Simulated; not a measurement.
# Lattice dynamics of Hg2Ge (model cell, started as cuprite)

Wanted: phonon frequencies of Hg2Ge (model cell, started as cuprite) and what follows from them.

Calculated with an electronic-structure code; DFT PBEsol, scalar-relativistic, plane waves, PAW.

The structure was built from a prototype and need not be the compound's stable phase.

## 1. Set-up

Symmetry: Pn-3m, No. 224, cubic system. Conventional cell: a = 6.137 Å, b = 6.137 Å, c = 6.137 Å, α = 90.00°, β = 90.00°, γ = 90.00°. Nearest to Ge lie 4 Hg at 2.66 Å. Nearest to Hg lie 2 Ge at 2.66 Å. Farther neighbours are not listed.

## 2. Bringing the structure to rest, k-mesh 6×6×6, smearing width 0.1 eV

Harmonic phonons are second derivatives at a point where the forces vanish, and they are wanted at zero stress, so atoms and cell are relaxed first.

The input, input.yaml:

```yaml
crystal:
  lattice:
    - [6.13746, 0.0, 0.0]
    - [0.0, 6.13746, 0.0]
    - [0.0, 0.0, 6.13746]
  atoms:
    - { symbol: Ge, position: [0.0, 0.0, 0.0] }
    - { symbol: Ge, position: [0.5, 0.5, 0.5] }
    - { symbol: Hg, position: [0.25, 0.25, 0.25] }
    - { symbol: Hg, position: [0.75, 0.75, 0.25] }
    - { symbol: Hg, position: [0.75, 0.25, 0.75] }
    - { symbol: Hg, position: [0.25, 0.75, 0.75] }
kpoints:
  mp_grid: { grid: [6, 6, 6] }
hamiltonian:
  xc: pbesol
scf:
  occupations: { method: gaussian, width: 0.1 }
output:
  forces: true
  stress: true
  eigenvalues: true
  write_density: true
  write_potential: true
  elf: true
  volumetric_format: npy
relax:
  adjacent_minimum: "off"
  f_tol: 0.005
  max_steps: 80
  cell: { stress_tol: 0.05 }
```

The run is started by

```bash
dft run input.yaml --threads 8 --pin off --max-ram 14336MiB --backend cpu --events-out ev --progress --plain --runs-dir out
```

Numbers of over 12 decimals in the logs are rounded to 6 here.

The program printed:

```text
Engine: dft, aarch64-unknown-linux-gnu
Pseudopotentials: kind: paw
Pseudopotential: Ge, paw, valence charge 14, recommended cutoff 420 eV (normal), Ge.paw
Pseudopotential: Hg, paw, valence charge 20, recommended cutoff 420 eV (normal), Hg.paw
Functional definition: PBEsol
  exchange = pbesol_x
  correlation = pbesol_c
Crystal: 6 atoms, lattice volume = 231.188 Å³
Basis set: ecut = 420 eV, 4553 PW (Γ), exchange–correlation on 90×90×90 points (8 copies of the dense FFT grid, shifted against one another)
Bands: 65, of which v1, the nominal top of the filled ones, is band 54 counted from 1 (53 counted from 0)
Symmetry: 48 space group operations
Space group: Pn-3m (ITA 224), of the structure as read, at distance tolerance 6.1e-5 Å
k-points: 20 of 216
Non-local potential: Ge, projectors of the file, l = 0: 2, l = 1: 2, l = 2: 3, l = 3: 1
Non-local potential: Hg, projectors of the file, l = 0: 3, l = 1: 2, l = 2: 2, l = 3: 1
PAW form: soft (Blöchl's): semilocal exchange-correlation on the pseudo side does not see the compensation charge
PAW frozen core: Ge, regenerated for the run's functional, and the local potential with it (the file was generated under x = pbe(κ = 0.804, μ = 0.219515), c = pbe(β = 0.066725))
PAW frozen core: Hg, regenerated for the run's functional, and the local potential with it (the file was generated under x = pbe(κ = 0.804, μ = 0.219515), c = pbe(β = 0.066725))
PAW one-centre angular grid: Ge, 590 points (default); XC on 64 Gauss nodes
PAW one-centre angular grid: Hg, 590 points (default); XC on 64 Gauss nodes
Initial density: superposition of atomic densities (neutral atoms: chi_scale 0, normalization atom), corrected by the library's trained network
Initial wavefunctions: pseudopotential atomic-orbital guess
Functional: x = pbesol(κ = 0.804, μ = 0.123457), c = pbesol(β = 0.046)
SCF iter   1: F=—  HF=-63177.350609 eV  |F-HF|=—  |Δ(HF+E_count)|=         —  Δρ=2.18e-3  dr2=2.69e-2  ethr=1.77e-3  ⟨swp⟩=6.3  Hψ=4916  notcnv=0  defer=2
preconditioner: auto → Resta (q_TF=auto, 2.403 Å⁻¹)  ε∞=3.3  [insulator: Δε(μ)=0.638 eV  Ē_g=14.130 eV  σ=0.100 eV  W_gap=0.93  n_scr=56 (ndim 8)  ℏωp=21.3 eV  f_vac=0.282  D(μ)=0.29/eV (n_scr^D=0)  ε∞_Penn≈3.3]
SCF iter   2: F=—  HF=-63177.348774 eV  |F-HF|=—  |Δ(HF+E_count)|=   1.83e-3  Δρ=1.00e-3  dr2=5.56e-3  ethr=2.49e-5  ⟨swp⟩=2.2  Hψ=2036  notcnv=0  defer=5
SCF iter   3: F=—  HF=-63177.350444 eV  |F-HF|=—  |Δ(HF+E_count)|=   1.67e-3  Δρ=3.66e-4  dr2=7.13e-4  ethr=5.14e-6  ⟨swp⟩=2.0  Hψ=1734  notcnv=0  defer=5
SCF iter   4: F=—  HF=-63177.351232 eV  |F-HF|=—  |Δ(HF+E_count)|=   7.88e-4  Δρ=1.69e-4  dr2=1.12e-4  ethr=6.60e-7  ⟨swp⟩=2.0  Hψ=1967  notcnv=0  defer=5
SCF iter   5: F=—  HF=-63177.351418 eV  |F-HF|=—  |Δ(HF+E_count)|=   1.86e-4  Δρ=7.74e-5  dr2=1.14e-5  ethr=1.04e-7  ⟨swp⟩=2.0  Hψ=1967  notcnv=0  defer=5
SCF iter   6: F=—  HF=-63177.351318 eV  |F-HF|=—  |Δ(HF+E_count)|=   9.99e-5  Δρ=2.35e-5  dr2=1.38e-6  ethr=1.06e-8  ⟨swp⟩=2.0  Hψ=1967  notcnv=0  defer=5
SCF iter   7: F=—  HF=-63177.351321 eV  |F-HF|=—  |Δ(HF+E_count)|=   2.97e-6  Δρ=5.63e-6  dr2=1.09e-7  ethr=1.28e-9  ⟨swp⟩=2.0  Hψ=1967  notcnv=0  defer=5
SCF iter   8: F=-63177.351321 eV  HF=-63177.351321 eV  |F-HF|=6.23e-9  |Δ(HF+E_count)|=   2.39e-7  Δρ=1.19e-6  dr2=3.84e-9  ethr=9.26e-11  ⟨swp⟩=14.1  Hψ=8440  notcnv=0
SCF 1 converged in 8 iterations: F = -63177.351321 eV  dr2 = 3.84e-9
  greatest PAW one-centre occupation: 1.000 electrons in one spin orbital (limit 2), on the Hg atom at site 5 (counted from 0), in its partial waves of l = 0
relax step   1: F+E_penalty+E_count = -63177.35132104 eV  Δ(F+E_penalty+E_count) = +0.000e0 eV  max|allowed force component| = 1.234e-17 eV/Å  Δτ_max = 0.0000 Å  P = -3.639 GPa  Ω = 231.188 Å³  (8 SCF iters, dr2 threshold 1.00e-7 eV, accepted)
Crystal: 6 atoms, lattice volume = 198.999 Å³
Basis set: ecut = 420 eV, 3887 PW (Γ), exchange–correlation on 90×90×90 points (8 copies of the dense FFT grid, shifted against one another)
Initial density: handed on by an earlier stage of this run
Initial wavefunctions: those handed on with the density
iter 1 solved again at ethr=1.52e-4 eV; its pass at ethr=3.10e-3 eV (dr2=1.64e-1 eV) is discarded
SCF iter   1: F=—  HF=-63177.904696 eV  |F-HF|=—  |Δ(HF+E_count)|=         —  Δρ=6.94e-3  dr2=1.76e-1  ethr=1.52e-4  ⟨swp⟩=1.4  Hψ=6017  notcnv=0
preconditioner: auto → Resta (q_TF=auto, 2.464 Å⁻¹)  ε∞=3.5  [insulator: Δε(μ)=0.812 eV  Ē_g=14.638 eV  σ=0.100 eV  W_gap=1.00  n_scr=56 (ndim 8)  ℏωp=22.9 eV  f_vac=0.200  D(μ)=0.00/eV (n_scr^D=0)  ε∞_Penn≈3.5]
SCF iter   2: F=—  HF=-63177.856502 eV  |F-HF|=—  |Δ(HF+E_count)|=   4.82e-2  Δρ=2.63e-3  dr2=2.30e-2  ethr=1.52e-4  ⟨swp⟩=2.0  Hψ=1978  notcnv=0
SCF iter   3: F=—  HF=-63177.849574 eV  |F-HF|=—  |Δ(HF+E_count)|=   6.93e-3  Δρ=9.22e-4  dr2=1.84e-3  ethr=2.13e-5  ⟨swp⟩=2.4  Hψ=1996  notcnv=0
SCF iter   4: F=—  HF=-63177.849334 eV  |F-HF|=—  |Δ(HF+E_count)|=   2.41e-4  Δρ=2.59e-4  dr2=1.56e-4  ethr=1.71e-6  ⟨swp⟩=2.0  Hψ=1968  notcnv=0
SCF iter   5: F=—  HF=-63177.849193 eV  |F-HF|=—  |Δ(HF+E_count)|=   1.40e-4  Δρ=1.11e-4  dr2=2.79e-5  ethr=1.44e-7  ⟨swp⟩=2.0  Hψ=1968  notcnv=0
SCF iter   6: F=—  HF=-63177.849204 eV  |F-HF|=—  |Δ(HF+E_count)|=   1.06e-5  Δρ=3.04e-5  dr2=1.78e-6  ethr=2.59e-8  ⟨swp⟩=2.0  Hψ=1968  notcnv=0
SCF iter   7: F=-63177.849205 eV  HF=-63177.849205 eV  |F-HF|=2.76e-9  |Δ(HF+E_count)|=   1.28e-6  Δρ=6.59e-6  dr2=1.03e-7  ethr=5.56e-10  ⟨swp⟩=14.1  Hψ=9096  notcnv=0
SCF 2 converged in 7 iterations: F = -63177.849205 eV  dr2 = 1.03e-7
  greatest PAW one-centre occupation: 1.000 electrons in one spin orbital (limit 2), on the Hg atom at site 4 (counted from 0), in its partial waves of l = 0
relax step   2: F+E_penalty+E_count = -63177.84920516 eV  Δ(F+E_penalty+E_count) = -4.979e-1 eV  max|allowed force component| = 4.626e-17 eV/Å  Δτ_max = 0.0000 Å  P = -0.674 GPa  Ω = 198.999 Å³  energy of the carried Pulay correction = +4.497e-3 eV  (7 SCF iters, dr2 threshold 6.00e-7 eV, accepted)
Crystal: 6 atoms, lattice volume = 192.897 Å³
Basis set: ecut = 420 eV, 3791 PW (Γ), exchange–correlation on 90×90×90 points (8 copies of the dense FFT grid, shifted against one another)
iter 1 solved again at ethr=6.68e-6 eV; its pass at ethr=3.10e-3 eV (dr2=7.22e-3 eV) is discarded
SCF iter   1: F=—  HF=-63177.858891 eV  |F-HF|=—  |Δ(HF+E_count)|=         —  Δρ=1.48e-3  dr2=8.12e-3  ethr=6.68e-6  ⟨swp⟩=1.1  Hψ=5367  notcnv=0
preconditioner: auto → Resta (q_TF=auto, 2.477 Å⁻¹)  ε∞=3.5  [insulator: Δε(μ)=0.721 eV  Ē_g=14.770 eV  σ=0.100 eV  W_gap=1.00  n_scr=56 (ndim 8)  ℏωp=23.3 eV  f_vac=0.188  D(μ)=0.00/eV (n_scr^D=0)  ε∞_Penn≈3.5]
SCF iter   2: F=—  HF=-63177.856621 eV  |F-HF|=—  |Δ(HF+E_count)|=   2.27e-3  Δρ=5.64e-4  dr2=1.08e-3  ethr=6.68e-6  ⟨swp⟩=2.0  Hψ=1822  notcnv=0
SCF iter   3: F=—  HF=-63177.856298 eV  |F-HF|=—  |Δ(HF+E_count)|=   3.23e-4  Δρ=1.97e-4  dr2=7.84e-5  ethr=9.97e-7  ⟨swp⟩=2.0  Hψ=1896  notcnv=0
SCF iter   4: F=—  HF=-63177.856194 eV  |F-HF|=—  |Δ(HF+E_count)|=   1.03e-4  Δρ=5.57e-5  dr2=6.82e-6  ethr=7.26e-8  ⟨swp⟩=2.0  Hψ=2060  notcnv=0
SCF iter   5: F=—  HF=-63177.856192 eV  |F-HF|=—  |Δ(HF+E_count)|=   1.82e-6  Δρ=2.42e-5  dr2=1.26e-6  ethr=6.32e-9  ⟨swp⟩=2.0  Hψ=2060  notcnv=0
SCF iter   6: F=-63177.856193 eV  HF=-63177.856193 eV  |F-HF|=4.01e-8  |Δ(HF+E_count)|=   4.50e-7  Δρ=5.33e-6  dr2=5.33e-8  ethr=5.56e-10  ⟨swp⟩=10.0  Hψ=8151  notcnv=0
SCF 3 converged in 6 iterations: F = -63177.856193 eV  dr2 = 5.33e-8
relax step   3: F+E_penalty+E_count = -63177.85619280 eV  Δ(F+E_penalty+E_count) = -6.988e-3 eV  max|allowed force component| = 4.857e-17 eV/Å  Δτ_max = 0.0000 Å  P = +0.393 GPa  Ω = 192.897 Å³  energy of the carried Pulay correction = +5.426e-3 eV  (6 SCF iters, dr2 threshold 6.00e-7 eV, accepted)
[...]
relax step   4: F+E_penalty+E_count = -63177.85842032 eV  Δ(F+E_penalty+E_count) = -2.228e-3 eV  max|allowed force component| = 1.542e-17 eV/Å  Δτ_max = 0.0000 Å  P = +0.003 GPa  Ω = 194.981 Å³  energy of the carried Pulay correction = +5.106e-3 eV  (5 SCF iters, dr2 threshold 3.86e-7 eV, accepted)
Basis set: ecut = 420 eV, 3791 PW (Γ), exchange–correlation on 80×80×80 points (8 copies of the dense FFT grid, shifted against one another)
Initial wavefunctions: pseudopotential atomic-orbital guess (no wavefunctions were taken with the density)
iter 1 solved again at ethr=2.15e-7 eV; its pass at ethr=3.10e-3 eV (dr2=2.33e-4 eV) is discarded
SCF iter   1: F=—  HF=-63177.852712 eV  |F-HF|=—  |Δ(HF+E_count)|=         —  Δρ=2.74e-4  dr2=2.27e-5  ethr=2.15e-7  ⟨swp⟩=3.0  Hψ=7847  notcnv=0
preconditioner: auto → Resta (q_TF=auto, 2.472 Å⁻¹)  ε∞=3.5  [insulator: Δε(μ)=0.721 eV  Ē_g=14.731 eV  σ=0.100 eV  W_gap=1.00  n_scr=56 (ndim 8)  ℏωp=23.2 eV  f_vac=0.196  D(μ)=0.00/eV (n_scr^D=0)  ε∞_Penn≈3.5]
SCF iter   2: F=—  HF=-63177.852764 eV  |F-HF|=—  |Δ(HF+E_count)|=   5.16e-5  Δρ=1.42e-4  dr2=6.74e-6  ethr=2.10e-8  ⟨swp⟩=2.7  Hψ=2692  notcnv=0
SCF iter   3: F=—  HF=-63177.852775 eV  |F-HF|=—  |Δ(HF+E_count)|=   1.11e-5  Δρ=3.34e-5  dr2=3.43e-7  ethr=6.24e-9  ⟨swp⟩=2.0  Hψ=2060  notcnv=0
SCF iter   4: F=—  HF=-63177.852775 eV  |F-HF|=—  |Δ(HF+E_count)|=   2.31e-7  Δρ=4.14e-6  dr2=2.31e-8  ethr=3.17e-10  ⟨swp⟩=2.0  Hψ=2060  notcnv=0
SCF iter   5: F=—  HF=-63177.852775 eV  |F-HF|=—  |Δ(HF+E_count)|=   3.81e-9  Δρ=1.41e-6  dr2=2.60e-9  ethr=2.14e-11  ⟨swp⟩=2.0  Hψ=2060  notcnv=0
SCF iter   6: F=—  HF=-63177.852775 eV  |F-HF|=—  |Δ(HF+E_count)|=   1.95e-9  Δρ=2.13e-7  dr2=1.11e-10  ethr=2.41e-12  ⟨swp⟩=2.0  Hψ=2060  notcnv=0
SCF iter   7: F=-63177.852775 eV  HF=-63177.852775 eV  |F-HF|=0.00e0  |Δ(HF+E_count)|=  1.02e-10  Δρ=4.44e-8  dr2=5.74e-12  ethr=1.00e-12  ⟨swp⟩=6.0  Hψ=5301  notcnv=0
SCF 5 converged in 7 iterations: F = -63177.852775 eV  dr2 = 5.74e-12
relax step   5: F+E_penalty+E_count = -63177.85277494 eV  Δ(F+E_penalty+E_count) = +5.645e-3 eV  max|allowed force component| = 2.467e-17 eV/Å  Δτ_max = 0.0000 Å  P = +0.002 GPa  Ω = 194.981 Å³  stress off target by 2.00e-3 GPa  SCF on the basis re-selected at this cell (its energy is not comparable with the rows above)  (7 SCF iters)
basis re-selected at this cell: Δ(F+E_penalty+E_count) = +5.645e-3 eV, ΔP = -0.001 GPa vs the last step (what re-selecting the basis moved, of the pressure what is left beyond the Pulay correction that the steps carried, after the strain that the cell walked since its last selection, with what the two solves' SCF thresholds leave and, on support functions, any second-order correction that the steps lacked; it is no measure of the basis error at this ecutwfc). The dense FFT grid was sized anew with the basis: this SCF ran on 40×40×40 points, the steps before it on 45×45×45, so part of this shift can come from that change (see relax.cell in the input reference). [rest of the remark cut]
SCF converged after 7 iterations
Free energy (F): -63177.852775 eV
Harris-Foulkes:  -63177.852775 eV  (|F-HF|=0.00e0)
Internal energy: -63177.852775 eV  (E = F + TS)
E sigma→0 (E₀):  -63177.852775 eV
Fermi energy:    7.745829 eV
--- Per-component energies (eV) ---
  E_band       = -2426.699373
  E_kinetic    = 2639.563685
  E_local      = -18934.143343  (includes V_loc(G=0)·N_el)
  E_nonlocal   = 1141.139040
  E_hartree    = 8152.100452
  E_xc         = -1024.213800
  E_vxc        = -1173.908944  (∫ρ·V_xc dr)
  E_paw        = -43160.676397  (= ΣΔE_a)
  E_vpaw       = -2403.554783  (= ΣTr[D̂ρ^β])
  E_aug_tail   = 0.004170  (compensation charges beyond the density's cutoff)
  E_ewald      = -11994.777060
  E_core_change = 3.150478  (= ΣΔE_core)
  E_smearing   = -0.000000  (= −TS)
  E_closure    = 0.000000  (closes the sum)
  Σ components = -63177.852775   (vs F -63177.852775, Δ=0.00e0)
--- Forces (eV/Å), atoms counted from 1 ---
  atom   1  Ge     0.00000000     0.00000000    -0.00000000
  atom   2  Ge    -0.00000000     0.00000000     0.00000000
  atom   3  Hg     0.00000000    -0.00000000    -0.00000000
  atom   4  Hg     0.00000000    -0.00000000     0.00000000
  atom   5  Hg    -0.00000000     0.00000000    -0.00000000
  atom   6  Hg    -0.00000000     0.00000000    -0.00000000
  max |Σ_I F_I| component: 1.85e-17 eV/Å
--- Stress (GPa, compression-positive) ---
        0.002004      -0.000000      -0.000000
       -0.000000       0.002004      -0.000000
       -0.000000      -0.000000       0.002004
  P = ⅓ Tr σ = 0.0020 GPa (0.020 kbar)
--- Band table (eV; the first three rows and the last of 20) ---
  k-point 0: bands = [... 50 lower, 4.2321, 6.9945, 6.9945, 6.9945, 8.0980, 8.0980, 8.2670, 12.0669, ... 7 higher]
  k-point 1: bands = [... 50 lower, 4.2252, 6.2156, 7.0361, 7.0361, 8.2681, 8.5665, 9.0980, 11.4027, ... 7 higher]
  k-point 2: bands = [... 50 lower, 4.2119, 5.1525, 7.1120, 7.1120, 8.7594, 9.6892, 10.2993, 10.4877, ... 7 higher]
  k-point 19: bands = [... 50 lower, 3.5600, 5.6438, 5.6438, 5.6438, 10.2120, 10.5864, 10.5864, 10.5864, ... 7 higher]
--- Relaxed structure (4 steps of the walk, 4 accepted, 1 SCFs on fresh bases) ---
  F+E_penalty+E_count = -63177.85277494 eV   max|allowed force component| = 2.467e-17 eV/Å   (the final SCF, on the basis selected at the relaxed cell)
  cell:  # Å, volume = 194.9806 Å³
    - [5.798697, 0, 0]
    - [0, 5.798697, 0]
    - [0, 0, 5.798697]
  atoms:
    - { symbol: Ge, position: [0, 0, 0] }
    - { symbol: Ge, position: [0.5, 0.5, 0.5] }
    - { symbol: Hg, position: [0.25, 0.25, 0.25] }
    - { symbol: Hg, position: [0.75, 0.75, 0.25] }
    - { symbol: Hg, position: [0.75, 0.25, 0.75] }
    - { symbol: Hg, position: [0.25, 0.75, 0.75] }
```

Run time: 15 s. Hardware: 8 threads of Arm Neoverse V1, shared host; peak memory 1 GiB.

Relaxation path:

| step | energy less that of the first step (eV) | largest force component (eV/Å) | pressure (GPa) | volume (Å³) |
| --- | --- | --- | --- | --- |
| 1 | 0.0000 | 0.0000 | -3.64 | 231.19 |
| 2 | -0.4979 | 0.0000 | -0.67 | 199.00 |
| 3 | -0.5049 | 0.0000 | 0.39 | 192.90 |
| 4 | -0.5071 | 0.0000 | 0.00 | 194.98 |
| 5* | -0.5015 | 0.0000 | 0.00 | 194.98 |

Relaxation steps marked * repeat the geometry before them on a plane-wave basis chosen anew for their cell, so energy and pressure can jump there.

The run keeps the 48 symmetry operations that it works with, so distortions that break them were not tested.

| conventional cell, symmetrised | before | after | change |
| --- | --- | --- | --- |
| a (Å) | 6.137 | 5.799 | -5.5 % |
| b (Å) | 6.137 | 5.799 | -5.5 % |
| c (Å) | 6.137 | 5.799 | -5.5 % |
| volume (Å³/atom) | 38.53 | 32.50 | -15.7 % |

Numbers from this step:

| Property | Result |
| --- | --- |
| pressure | 0.002004 GPa |
| volume per atom | 32.50 Å³ |
| gap on the k-mesh | 0.7212 eV |
| direct gap on mesh | 1.104 eV |

ELF in the ac plane at fractional y = 0.250, with atoms of Hg within 0.2 Å of it. It is the smooth field of the valence electrons, not physical close to the nuclei.

Ten even steps from '_' (0.02) to '@' (0.72), each cell a mean:
```
++==--::::..______::--========++
==--::..________::==++++++++====
--::..________..--==**####**++==
--..__________::--==**%%@@##++==
::..________..::--==**%%%%##++==
..________..::--======******++--
______....::--==++============::
____::::----==++++++==------::__
__::--========++++==--::::..____
::==++++++========--::..________
--==**####**====--::..________..
--==**%%@@##++==--..__________::
--==**##%%##++==::..________..::
====++******++--::________..::--
++============::______....::--==
++++==------::______..::----==++
```
Columns run along a (5.8 Å), rows up along c (5.8 Å). Atoms in or near the plane, at fractional coordinates: Hg at (0.25, 0.25), Hg at (0.75, 0.75).

Valence density in the ac plane at fractional y = 0.250, with atoms of Hg within 0.2 Å of it. It is the smooth field of the valence electrons, not physical close to the nuclei.

Ten steps, logarithmic in the rise over the least value, from '0' (0 e/Å³) to '9' (15 e/Å³), each cell a mean:
```
1100000000122211
1000000001356531
1000000013688752
1000000014799862
0000000013799852
0000000012477631
0000000111234310
0000111111111100
0012221111000000
0135643110000000
1368874210000000
1479986210000000
1379985200000000
1257763100000000
1123431000000001
1111110000001111
```
Columns run along a (5.8 Å), rows up along c (5.8 Å). Atoms in or near the plane, at fractional coordinates: Hg at (0.25, 0.25), Hg at (0.75, 0.75).

Electrostatic potential energy in the ac plane at fractional y = 0.250, with atoms of Hg within 0.2 Å of it. With pseudopotentials it is smooth inside the atoms' cores, unlike the true potential.

Ten even steps from '0' (-39 eV) to '9' (12 eV), each cell a mean:
```
9999999999988899
9999999998643579
9999999997300158
9999999996100038
9999999997100048
9999999998511369
9999999999876789
9999999999999999
9998889999999999
9864358999999999
9730005899999999
9610003899999999
9610004899999999
9851136999999999
9986678999999999
9999999999999999
```
Columns run along a (5.8 Å; values clipped at the 3rd and 97th percentile), rows up along c (5.8 Å). Atoms in or near the plane, at fractional coordinates: Hg at (0.25, 0.25), Hg at (0.75, 0.75).

In this step the volume went from 38.53 to 32.50 Å³/atom.

## 3. Relaxation, k-mesh 4×4×4, smearing width 0.02 eV

The relaxation is repeated from its end, on the mesh and smearing that suit the cell and gap now reached.

input.yaml, the sections that differ from step 2:

```yaml
crystal:
  lattice:
    - [5.7986974218, 0.0, 0.0]
    - [0.0, 5.7986974218, 0.0]
    - [0.0, 0.0, 5.7986974218]
  atoms:
    - { symbol: Ge, position: [0.0, 0.0, 0.0] }
    - { symbol: Ge, position: [0.5, 0.5, 0.5] }
    - { symbol: Hg, position: [0.25, 0.25, 0.25] }
    - { symbol: Hg, position: [0.75, 0.75, 0.25] }
    - { symbol: Hg, position: [0.75, 0.25, 0.75] }
    - { symbol: Hg, position: [0.25, 0.75, 0.75] }
kpoints:
  mp_grid: { grid: [4, 4, 4] }
scf:
  occupations: { method: gaussian, width: 0.02 }
# hamiltonian, output, relax: as in step 2
```

The program printed:

```text
[...]
Crystal: 6 atoms, lattice volume = 194.981 Å³
Basis set: ecut = 420 eV, 3791 PW (Γ), exchange–correlation on 80×80×80 points (8 copies of the dense FFT grid, shifted against one another)
Bands: 65, of which v1, the nominal top of the filled ones, is band 54 counted from 1 (53 counted from 0)
Symmetry: 48 space group operations
[...]
k-points: 10 of 64
[...]
cell:  # Å, volume = 194.9806 Å³
    - [5.7986974218, 0.0, 0.0]
    - [0.0, 5.7986974218, 0.0]
    - [0.0, 0.0, 5.7986974218]
  atoms:
    - { symbol: Ge, position: [0.0, 0.0, 0.0] }
    - { symbol: Ge, position: [0.5, 0.5, 0.5] }
    - { symbol: Hg, position: [0.25, 0.25, 0.25] }
    - { symbol: Hg, position: [0.750000, 0.750000, 0.25] }
    - { symbol: Hg, position: [0.750000, 0.25, 0.750000] }
    - { symbol: Hg, position: [0.25, 0.750000, 0.750000] }
[key lines of the parts left out:]
SCF converged after 5 iterations
Free energy (F): -63177.839053 eV
Fermi energy:    7.739802 eV
P = ⅓ Tr σ = -0.0002 GPa (-0.002 kbar)
```

It took 3.6 s on 8 threads; peak memory 0.8 GiB; 21 s of CPU time.

Little changed from the start: no atom moved by 0.005 Å and no cell edge by 0.1 %.

This step gave:

```yaml
pressure: -2.11e-4 GPa
gap_on_the_k_mesh: 0.7171 eV
direct_gap_on_mesh: 1.099 eV
```

In this step the volume went from 32.50 to 32.50 Å³/atom.

(Part 1 of 3 ends here.)

[Logs are printed without paths, hosts, clocks, repeated set-up lines and the standing remarks that a program may print on its own settings, such as how far it seeks lower states.]

[Hosts, paths, dates, database ids (printed as entryN), source tags and the programs' standing remarks are cut or masked in the printed files.]
